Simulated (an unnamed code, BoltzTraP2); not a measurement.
# KAgCl2 (invented, alpha-NaFeO2 type): band edges, effective masses and transport

How do electrons and holes move in KAgCl2 (invented, alpha-NaFeO2 type)? Find the band edges, their curvature and the transport coefficients against doping.

Calculated with the unnamed code; DFT PBE, scalar-relativistic, plane waves, PAW.

### Step 1. Set-up

The structure is trigonal, space group R-3m (No. 166). The conventional cell has a = 4.349 Å, b = 4.349 Å, c = 21.304 Å, α = 90.00°, β = 90.00°, γ = 120.00°. Nearest to K lie 6 Cl at 3.07 Å. Ag has 6 Cl at 3.07 Å nearest. Nearest to Cl lie 3 K at 3.07 Å and 3 Ag at 3.07 Å. Farther neighbours and most contacts between anions are not listed.

Structure file:

```cif
data_structure
_symmetry_space_group_name_H-M 'R-3m:H'
_symmetry_Int_Tables_number 166
_cell_length_a 4.3487
_cell_length_b 4.3487
_cell_length_c 21.3042
_cell_angle_alpha 90.000
_cell_angle_beta 90.000
_cell_angle_gamma 120.000
_cell_volume 348.91
loop_
_atom_site_label
_atom_site_type_symbol
_atom_site_symmetry_multiplicity
_atom_site_Wyckoff_symbol
_atom_site_fract_x
_atom_site_fract_y
_atom_site_fract_z
_atom_site_occupancy
K1 K 3 a 0.00000 0.00000 0.00000 1
Ag1 Ag 3 b 0.66667 0.33333 0.83333 1
Cl1 Cl 6 c 0.33333 0.66667 0.91667 1
```

### Step 2. A first look on a coarse mesh

A coarse mesh with broad smearing shows cheaply whether there is a gap and how far the cell is from rest. The later settings follow from it.

File input.yaml:

```yaml
crystal:
  lattice:
    - [2.174353, 1.255363, 7.101408]
    - [-2.174353, 1.255363, 7.101408]
    - [0.0, -2.510727, 7.101408]
  atoms:
    - { symbol: K, position: [1.0, 0.0, 0.0] }
    - { symbol: Ag, position: [0.5, 0.5, 0.5] }
    - { symbol: Cl, position: [0.25, 0.25, 0.25] }
    - { symbol: Cl, position: [0.75, 0.75, 0.75] }
kpoints:
  mp_grid: { grid: [6, 6, 6] }
hamiltonian:
  xc: pbe
scf:
  occupations: { method: gaussian, width: 0.1 }
output:
  forces: true
  stress: true
  eigenvalues: true
```

The run is started by

```bash
$ dft run input.yaml --threads 2 --pin off --max-ram 5120MiB --backend cpu --events-out ev --progress --plain --runs-dir out
```

Numbers of over 12 decimals in the logs are rounded to 6 here.

Output:

```text
basis.fft_grid_basis auto: the FFT boxes are laid along the combinations [[1, 0, -1], [0, 1, -1], [0, 0, 1]] of the cell's own vectors, 4.349, 4.349 and 7.532 Å long. The dense box has 30×30×54 points. Along the cell's own vectors, as sized, it would have 54×54×54, 3.24 times as many. Of the 12 symmetry operations that the crystal satisfies within crystal.symmetry.tolerance (time reversal apart; of a slab, those that [...]
Engine: dft, x86_64-unknown-linux-gnu
Pseudopotentials: kind: paw
Pseudopotential: K, paw, valence charge 9, recommended cutoff 420 eV (normal), K.paw
Pseudopotential: Ag, paw, valence charge 19, recommended cutoff 420 eV (normal), Ag.paw
Pseudopotential: Cl, paw, valence charge 7, recommended cutoff 420 eV (normal), Cl.paw
Functional definition: PBE
  parameter kappa = 0.804
  parameter beta = 0.066725
  exchange = pbe_x(kappa = kappa, mu = beta*pi^2/3)
  correlation = pbe_c(beta = beta)
Crystal: 4 atoms, lattice volume = 116.304 Å³
Basis set: ecut = 420 eV, 2297 PW (Γ), FFT grids on a1−a3, a2−a3, a3, exchange–correlation on 60×60×108 points (8 copies of the dense FFT grid, shifted against one another)
Bands: 26, of which v1, the nominal top of the filled ones, is band 21 counted from 1 (20 counted from 0)
Symmetry: 12 space group operations
Space group: R-3m (ITA 166), of the structure as read, at distance tolerance 4.9e-5 Å
k-points: 32 of 216
Non-local potential: K, projectors of the file, l = 0: 3, l = 1: 2, l = 2: 2
Non-local potential: Ag, projectors of the file, l = 0: 3, l = 1: 2, l = 2: 2, l = 3: 1
Non-local potential: Cl, projectors of the file, l = 0: 2, l = 1: 2, l = 2: 2
PAW form: soft (Blöchl's): semilocal exchange-correlation on the pseudo side does not see the compensation charge
PAW one-centre angular grid: K, 110 points (default); XC on 64 Gauss nodes
PAW one-centre angular grid: Ag, 590 points (default); XC on 64 Gauss nodes
PAW one-centre angular grid: Cl, 110 points (default); XC on 64 Gauss nodes
Initial density: superposition of atomic densities (neutral atoms: chi_scale 0, normalization atom), corrected by the library's trained network
Initial wavefunctions: pseudopotential atomic-orbital guess
Functional: x = pbe(κ = 0.804, μ = 0.219515), c = pbe(β = 0.066725)
SCF iter   1: F=—  HF=-11291.783520 eV  |F-HF|=—  |Δ(HF+E_count)|=         —  Δρ=6.55e-4  dr2=4.81e-4  ethr=1.77e-3  ⟨swp⟩=6.6  Hψ=3613  notcnv=0
preconditioner: auto → Resta (q_TF=auto, 2.302 Å⁻¹)  ε∞=4.0  [insulator: Δε(μ)=2.575 eV  Ē_g=11.281 eV  σ=0.100 eV  W_gap=1.00  n_scr=28 (ndim 8)  ℏωp=19.5 eV  f_vac=0.099  D(μ)=0.00/eV (n_scr^D=0)  ε∞_Penn≈4.0]
SCF iter   2: F=—  HF=-11291.784739 eV  |F-HF|=—  |Δ(HF+E_count)|=   1.22e-3  Δρ=3.43e-4  dr2=1.14e-4  ethr=1.15e-6  ⟨swp⟩=2.8  Hψ=1977  notcnv=0
SCF iter   3: F=—  HF=-11291.784803 eV  |F-HF|=—  |Δ(HF+E_count)|=   6.37e-5  Δρ=1.26e-4  dr2=1.56e-5  ethr=2.70e-7  ⟨swp⟩=2.1  Hψ=1184  notcnv=0
automatic band count: iteration 3 solves 25 bands in place of 26: the levels show a gap, and the empty bands left out lie too high to hold charge; the band table lists the bands solved (type scf.n_extra_bands for more)
SCF iter   4: F=—  HF=-11291.784813 eV  |F-HF|=—  |Δ(HF+E_count)|=   1.07e-5  Δρ=2.83e-5  dr2=1.38e-6  ethr=3.71e-8  ⟨swp⟩=2.0  Hψ=1221  notcnv=0
SCF iter   5: F=—  HF=-11291.784816 eV  |F-HF|=—  |Δ(HF+E_count)|=   2.27e-6  Δρ=8.10e-6  dr2=1.60e-7  ethr=3.30e-9  ⟨swp⟩=2.0  Hψ=1165  notcnv=0
SCF iter   6: F=-11291.784816 eV  HF=-11291.784816 eV  |F-HF|=1.05e-8  |Δ(HF+E_count)|=   3.03e-7  Δρ=2.02e-6  dr2=1.06e-8  ethr=2.38e-10  ⟨swp⟩=5.7  Hψ=3535  notcnv=0
SCF 1 converged in 6 iterations: F = -11291.784816 eV  dr2 = 1.06e-8
  greatest PAW one-centre occupation: 1.000 electrons in one spin orbital (limit 2), on the Ag atom at site 1 (counted from 0), in its partial waves of l = 0
SCF converged after 6 iterations
Free energy (F): -11291.784816 eV
Harris-Foulkes:  -11291.784816 eV  (|F-HF|=1.05e-8)
Internal energy: -11291.784816 eV  (E = F + TS)
E sigma→0 (E₀):  -11291.784816 eV
Fermi energy:    3.917142 eV
--- Per-component energies (eV) ---
  E_band       = -580.222332
  E_kinetic    = 1102.975470
  E_local      = -4799.793828  (includes V_loc(G=0)·N_el)
  E_nonlocal   = 154.209654
  E_hartree    = 2021.271071
  E_xc         = -531.410434
  E_vxc        = -639.688020  (∫ρ·V_xc dr)
  E_paw        = -6006.567101  (= ΣΔE_a)
  E_vpaw       = -440.468323  (= ΣTr[D̂ρ^β])
  E_aug_tail   = 0.000496  (compensation charges beyond the density's cutoff)
  E_ewald      = -3232.470144
  E_smearing   = -0.000000  (= −TS)
  E_closure    = 0.000000  (closes the sum)
  Σ components = -11291.784816   (vs F -11291.784816, Δ=0.00e0)
--- Forces (eV/Å), atoms counted from 1 ---
  atom   1  K      0.00000000     0.00000000     0.00000000
  atom   2  Ag     0.00000000    -0.00000000     0.00000000
  atom   3  Cl     0.00000000     0.00000002    -0.69433071
  atom   4  Cl     0.00000000    -0.00000002     0.69433071
  max |Σ_I F_I| component: 0.00e0 eV/Å
--- Stress (GPa, compression-positive) ---
       -1.507052       0.000000       0.000000
        0.000000      -1.507052       0.000000
       -0.000000       0.000000      -1.965944
  P = ⅓ Tr σ = -1.6600 GPa (-16.600 kbar)
--- Band table (eV; the first three rows and the last of 32) ---
  k-point 0: bands = [... 17 lower, 1.8958, 1.8958, 2.4768, 2.4768, 5.2080, 8.6129, 10.3931, 11.2080]
  k-point 1: bands = [... 17 lower, 1.8451, 1.8928, 2.4826, 2.4991, 5.7373, 8.9677, 10.1995, 10.5628]
  k-point 2: bands = [... 17 lower, 1.7588, 1.8340, 2.4222, 2.5272, 6.5076, 9.1458, 9.8500, 10.7332]
  k-point 31: bands = [... 17 lower, 1.7024, 1.7024, 2.6236, 2.6236, 5.9411, 7.8848, 10.2295, 10.8881]
```

It took 1.4 s on 2 threads of Intel Xeon Platinum 8488C (Sapphire Rapids), shared host; peak memory 0.46 GiB; 2.5 s of CPU time.

Numbers from this step:

```yaml
free_energy: -11291.7848 eV
pressure: -1.660 GPa
energy_per_atom: -2822.9462 eV
volume_per_atom: 29.08 Å³
vbm_k: -0.5, -0.5, -0.5
cbm_k: 0, 0, 0
gap_on_the_ground_state_mesh: 2.584 eV
direct_gap_on_the_ground_state_mesh: 2.731 eV
```

Force by atom:

```
atom  x (eV/Å)  y (eV/Å)  z (eV/Å)   size
  K1     0.000     0.000     0.000  0.000
 Ag2     0.000     0.000     0.000  0.000
 Cl3     0.000     0.000    -0.694  0.694
 Cl4     0.000     0.000     0.694  0.694
```

The cell starts stretched (-1.7 GPa), and the mesh shows a gap of 2.58 eV.

### Step 3. Rough relaxation

The start is far from rest, so a rough relaxation on the coarse mesh comes first.

Edit input.yaml of step 2 so:

```diff
@@ -20 +20,6 @@
   eigenvalues: true
+relax:
+  adjacent_minimum: "off"
+  f_tol: 0.05
+  max_steps: 80
+  cell: { stress_tol: 0.5 }
```

Output:

```text
[...]
Crystal: 4 atoms, lattice volume = 116.304 Å³
Basis set: ecut = 420 eV, 2297 PW (Γ), FFT grids on a1−a3, a2−a3, a3, exchange–correlation on 60×60×108 points (8 copies of the dense FFT grid, shifted against one another)
Bands: 26, of which v1, the nominal top of the filled ones, is band 21 counted from 1 (20 counted from 0)
Symmetry: 12 space group operations
[...]
k-points: 32 of 216
[...]
SCF iter   1: F=—  HF=-11291.783520 eV  |F-HF|=—  |Δ(HF+E_count)|=         —  Δρ=6.55e-4  dr2=4.81e-4  ethr=1.77e-3  ⟨swp⟩=6.6  Hψ=3613  notcnv=0
[...]
SCF iter   6: F=-11291.784816 eV  HF=-11291.784816 eV  |F-HF|=1.05e-8  |Δ(HF+E_count)|=   3.03e-7  Δρ=2.02e-6  dr2=1.06e-8  ethr=2.38e-10  ⟨swp⟩=8.2  Hψ=3847  notcnv=0
SCF 1 converged in 6 iterations: F = -11291.784816 eV  dr2 = 1.06e-8
[...]
relax step   1: F+E_penalty+E_count = -11291.78481598 eV  Δ(F+E_penalty+E_count) = +0.000e0 eV  max|allowed force component| = 6.943e-1 eV/Å  Δτ_max = 0.0000 Å  P = -1.660 GPa  Ω = 116.304 Å³  (6 SCF iters, dr2 threshold 1.00e-7 eV, accepted)
Crystal: 4 atoms, lattice volume = 111.265 Å³
Basis set: ecut = 420 eV, 2159 PW (Γ), FFT grids on a1−a3, a2−a3, a3, exchange–correlation on 60×60×108 points (8 copies of the dense FFT grid, shifted against one another)
[...]
iter 1 solved again at ethr=1.83e-4 eV; its pass at ethr=3.10e-3 eV (dr2=7.68e-2 eV) is discarded
[...]
SCF iter   6: F=-11292.007290 eV  HF=-11292.007289 eV  |F-HF|=4.17e-7  |Δ(HF+E_count)|=   5.99e-6  Δρ=1.41e-5  dr2=3.43e-7  ethr=9.52e-10  ⟨swp⟩=5.0  Hψ=4212  notcnv=0
SCF 2 converged in 6 iterations: F = -11292.007290 eV  dr2 = 3.43e-7
relax step   2: F+E_penalty+E_count = -11292.00728960 eV  Δ(F+E_penalty+E_count) = -2.225e-1 eV  max|allowed force component| = 1.785e-1 eV/Å  Δτ_max = 0.1957 Å  P = -1.192 GPa  Ω = 111.265 Å³  energy of the carried Pulay correction = +4.680e-4 eV  (6 SCF iters, dr2 threshold 4.00e-7 eV, accepted)
Crystal: 4 atoms, lattice volume = 105.780 Å³
Basis set: ecut = 420 eV, 2057 PW (Γ), FFT grids on a1−a3, a2−a3, a3, exchange–correlation on 60×60×108 points (8 copies of the dense FFT grid, shifted against one another)
[...]
SCF iter   6: F=-11292.035505 eV  HF=-11292.035505 eV  |F-HF|=2.01e-7  |Δ(HF+E_count)|=   3.90e-6  Δρ=1.18e-5  dr2=1.69e-7  ethr=9.52e-10  ⟨swp⟩=6.6  Hψ=3734  notcnv=0
SCF 3 converged in 6 iterations: F = -11292.035505 eV  dr2 = 1.69e-7
relax step   3: F+E_penalty+E_count = -11292.03550483 eV  Δ(F+E_penalty+E_count) = -2.822e-2 eV  max|allowed force component| = 1.161e-1 eV/Å  Δτ_max = 0.0844 Å  P = +0.092 GPa  Ω = 105.780 Å³  energy of the carried Pulay correction = +1.002e-3 eV  (6 SCF iters, dr2 threshold 4.00e-7 eV, accepted)
[...]
relax step   4: F+E_penalty+E_count = -11292.03963779 eV  Δ(F+E_penalty+E_count) = -4.133e-3 eV  max|allowed force component| = 9.977e-3 eV/Å  Δτ_max = 0.0279 Å  P = -0.105 GPa  Ω = 106.306 Å³  energy of the carried Pulay correction = +9.493e-4 eV  (5 SCF iters, dr2 threshold 4.00e-7 eV, accepted)
Basis set: ecut = 420 eV, 2069 PW (Γ), FFT grids on a1−a3, a2−a3, a3, exchange–correlation on 60×60×100 points (8 copies of the dense FFT grid, shifted against one another)
[...]
SCF iter   5: F=-11292.038637 eV  HF=-11292.038637 eV  |F-HF|=3.38e-10  |Δ(HF+E_count)|=   7.25e-9  Δρ=5.17e-7  dr2=4.52e-10  ethr=9.52e-12  ⟨swp⟩=5.3  Hψ=3284  notcnv=0
SCF 5 converged in 5 iterations: F = -11292.038637 eV  dr2 = 4.52e-10
relax step   5: F+E_penalty+E_count = -11292.03863664 eV  Δ(F+E_penalty+E_count) = +1.001e-3 eV  max|allowed force component| = 9.934e-3 eV/Å  Δτ_max = 0.0000 Å  P = -0.104 GPa  Ω = 106.306 Å³  stress off target by 2.28e-1 GPa  SCF on the basis re-selected at this cell (its energy is not comparable with the rows above)  (5 SCF iters)
basis re-selected at this cell: Δ(F+E_penalty+E_count) = +1.001e-3 eV, ΔP = +0.001 GPa vs the last step (what re-selecting the basis moved, of the pressure what is left beyond the Pulay correction that the steps carried, after the strain that the cell walked since its last selection, with what the two solves' SCF thresholds leave and, on support functions, any second-order correction that the steps lacked; it is no measure of the basis error at this ecutwfc). The dense FFT grid was sized anew with the basis: this SCF ran on 30×30×50 points, the steps before it on 30×30×54, so part of this shift can come from that change (see relax.cell in the input reference). [rest of the remark cut]
SCF converged after 5 iterations
Free energy (F): -11292.038637 eV
[...]
Internal energy: -11292.038637 eV  (E = F + TS)
E sigma→0 (E₀):  -11292.038637 eV
Fermi energy:    5.415310 eV
[...]
--- Forces (eV/Å), atoms counted from 1 ---
  atom   1  K      0.00000000    -0.00000000    -0.00000000
  atom   2  Ag    -0.00000000     0.00000000     0.00000000
  atom   3  Cl     0.00000000    -0.00000000     0.00993445
  atom   4  Cl    -0.00000000     0.00000000    -0.00993445
  max |Σ_I F_I| component: 1.73e-18 eV/Å
--- Stress (GPa, compression-positive) ---
       -0.042554       0.000000       0.000000
        0.000000      -0.042554       0.000000
        0.000000       0.000000      -0.228109
  P = ⅓ Tr σ = -0.1044 GPa (-1.044 kbar)
--- Band table (eV; the first three rows and the last of 32) ---
  k-point 0: bands = [... 17 lower, 2.8554, 2.9531, 4.0510, 4.0510, 6.6782, 9.5241, 10.7218, 11.9899, ... 1 higher]
  k-point 1: bands = [... 17 lower, 2.9326, 3.0575, 3.9168, 4.0217, 7.3661, 9.8972, 10.7277, 11.4874, ... 1 higher]
  k-point 2: bands = [... 17 lower, 2.9043, 3.0074, 3.7684, 4.0384, 8.3858, 9.9488, 10.7318, 11.7510, ... 1 higher]
  k-point 31: bands = [... 17 lower, 2.6509, 2.9804, 4.1497, 4.1497, 7.6260, 8.8557, 10.3054, 11.6914, ... 1 higher]
--- Relaxed structure (4 steps of the walk, 4 accepted, 1 SCFs on fresh bases) ---
  F+E_penalty+E_count = -11292.03863664 eV   max|allowed force component| = 9.934e-3 eV/Å   (the final SCF, on the basis selected at the relaxed cell)
  cell:  # Å, volume = 106.3058 Å³
    - [2.124865, 1.226791, 6.796789]
    - [-2.124865, 1.226791, 6.796789]
    - [0, -2.453583, 6.796789]
  atoms:
    - { symbol: K, position: [1.0, -5.551115123125783e-17, 0.0] }
    - { symbol: Ag, position: [0.5, 0.5, 0.500000] }
    - { symbol: Cl, position: [0.238160, 0.238160, 0.238160] }
    - { symbol: Cl, position: [0.761840, 0.761840, 0.761840] }
```

The job ended after 7.8 s (2 threads; peak memory 0.49 GiB; 15 s of CPU time).

The steps of the relaxation:

```
step  energy less that of the first step (eV)  largest force component (eV/Å)  pressure (GPa)  volume (Å³)
   1                                   0.0000                          0.6943           -1.66       116.30
   2                                  -0.2225                          0.1785           -1.19       111.27
   3                                  -0.2507                          0.1161            0.09       105.78
   4                                  -0.2548                          0.0100           -0.11       106.31
  5*                                  -0.2538                          0.0099           -0.10       106.31
```

Relaxation steps marked * repeat the geometry before them on a plane-wave basis chosen anew for their cell, so energy and pressure can jump there.

The run keeps the 12 symmetry operations that it works with, so distortions that break them were not tested.

```
conventional cell, symmetrised  before   after  change
                         a (Å)   4.349   4.250  -2.3 %
                         b (Å)   4.349   4.250  -2.3 %
                         c (Å)  21.304  20.390  -4.3 %
              volume (Å³/atom)   29.08   26.58  -8.6 %
```

The atoms that moved most (Å, as changes of fractional coordinates times the final cell):

```
atom     dx     dy      dz  length
 Cl3  0.000  0.000  -0.241   0.241
 Cl4  0.000  0.000   0.241   0.241
```

The relaxed structure:

```xyz
4
Lattice="2.1249 1.2268 6.7968 -2.1249 1.2268 6.7968 0.0000 -2.4536 6.7968" Properties=species:S:1:pos:R:3 pbc="T T T"
K     2.1249    1.2268    6.7968
Ag    0.0000    0.0000   10.1952
Cl    0.0000    0.0000    4.8562
Cl    0.0000    0.0000   15.5342
```

This step gave:

```
free energy                         : -11292.0386 eV
pressure                            : -0.1044 GPa
energy per atom                     : -2823.0097 eV
volume per atom                     : 26.58 Å³
gap on the ground-state mesh        : 2.529 eV
direct gap on the ground-state mesh : 2.627 eV
```

The relaxation ends with a largest force component of 0.0099 eV/Å and a pressure of -0.10 GPa.

(Continued in part 2 of 4.)

[Launcher and loader lines and one remark on files are left out of these logs.]

[Logs are printed without paths, hosts, clocks, repeated set-up lines and the standing remarks that a program may print on its own settings, such as how far it seeks lower states.]

[Hosts, paths, dates, database ids (printed as entryN), source tags and the programs' standing remarks are cut or masked in the printed files.]
